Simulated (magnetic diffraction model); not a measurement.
# Which magnetic order? CeTmZn4

Space group F-43m (no. 216), a = 7.7590 Å.

```csv
site,atom,x,y,z
4d,Tm,1/4,1/4,3/4
4a,Ce,0,0,0
16e,Zn,0.6247,0.1247,0.8753
```

The compound is invented for this exercise: a known structure type with other elements, its cell scaled to their sizes and not relaxed.

Only Tm and Ce are taken to order (form factors of Tm3+ and Ce3+); orders and moment sizes are assumed, and not adapted to the symmetry. Radiation: neutrons of λ = 1.594 Å, 3° to 65°; isotropic B of 0.19 Å² (Tm), 0.14 Å² (Ce) and 0.21 Å² (Zn). The intensities are simulated: I ∝ L Σ (|F_N|² + |F_M⊥|²) for unpolarised neutrons, with F_M = 2.695 fm/μB × Σ f(s) S exp(2πi Q·r) exp(−B s²) at Q = H ± k (one set where k and −k are equivalent), only the part normal to Q counting and L = 1/(sin²θ cos θ). For collinear order S is the moment m, which repeats by lattice and centring translations R with the sign exp(−2πi k·R). Form factors are spin-only for 3d ions and dipole or tabulated for f ions, scattering lengths are Sears's of 1992, and absorption is left out. A label names one of the reflections at its angle. The strongest nuclear line in the range is 100, and lines under 0.2 are left out.

Above the ordering temperature:

```tsv
2θ (°)	index	I
20.50	(1 1 1)	3.4
23.71	(2 0 0)	0.8
33.78	(2 2 0)	24.5
39.84	(3 1 1)	100.0
41.69	(2 2 2)	40.5
48.52	(4 0 0)	5.2
53.20	(3 3 1)	1.6
54.69	(4 2 0)	0.8
60.43	(4 2 2)	17.7
64.52	(5 1 1)	58.8
```

Below it (cell unchanged):

```csv
2θ (°),I
20.50,40.7
23.71,35.5
33.78,30.2
39.84,125.2
41.69,53.2
48.52,6.4
53.20,13.9
54.69,19.9
60.43,20.5
64.52,68.7
```

**Question.** Find the propagation vector, then choose among these models:
A. collinear moments along [111], 4.9 μB on Tm and 2 μB on Ce; signs + at (1/4, 1/4, 3/4), − at (0, 0, 0)
B. collinear moments along [010], 4.9 μB on Tm and 2 μB on Ce; signs + at (1/4, 1/4, 3/4), − at (0, 0, 0)
C. collinear moments along [111], 4.9 μB on Tm and 2 μB on Ce; signs + at (1/4, 1/4, 3/4), + at (0, 0, 0)
D. collinear moments along [010], 4.9 μB on Tm and 2 μB on Ce; signs + at (1/4, 1/4, 3/4), + at (0, 0, 0)

No line moves, and magnetic intensity falls on nuclear lines such as the one at 20.50°, so the magnetic cell equals the chemical primitive cell: k = 0.

Magnetic intensity, observed (below minus above) and for each model:

| 2θ (°) | index | observed | A | B | C | D |
| --- | --- | --- | --- | --- | --- | --- |
| 23.71 | (2 0 0) | 34.7 | 34.7 | 34.7 | 6.2 | 6.2 |
| 33.78 | (2 2 0) | 5.7 | 5.7 | 5.7 | 31.4 | 31.4 |
| 39.84 | (3 1 1) | 25.2 | 25.2 | 25.2 | 25.2 | 25.2 |
| 41.69 | (2 2 2) | 12.7 | 12.7 | 12.7 | 2.3 | 2.3 |
| 48.52 | (4 0 0) | 1.2 | 1.2 | 1.2 | 6.5 | 6.5 |
| 54.69 | (4 2 0) | 19.2 | 19.2 | 19.2 | 3.6 | 3.6 |
| 60.43 | (4 2 2) | 2.8 | 2.8 | 2.8 | 14.7 | 14.7 |
| 64.52 | (5 1 1) | 9.8 | 9.8 | 9.8 | 9.8 | 9.8 |

Models A and B match alike on every line, so these data can't choose among them (such ties are often domains of one structure).

The structure used: k = (0 0 0), collinear moments along [111], 4.9 μB on Tm and 2 μB on Ce; signs + at (1/4, 1/4, 3/4), − at (0, 0, 0).

[Logs are printed without paths, hosts, clocks, repeated set-up lines and the standing remarks that a program may print on its own settings, such as how far it seeks lower states.]
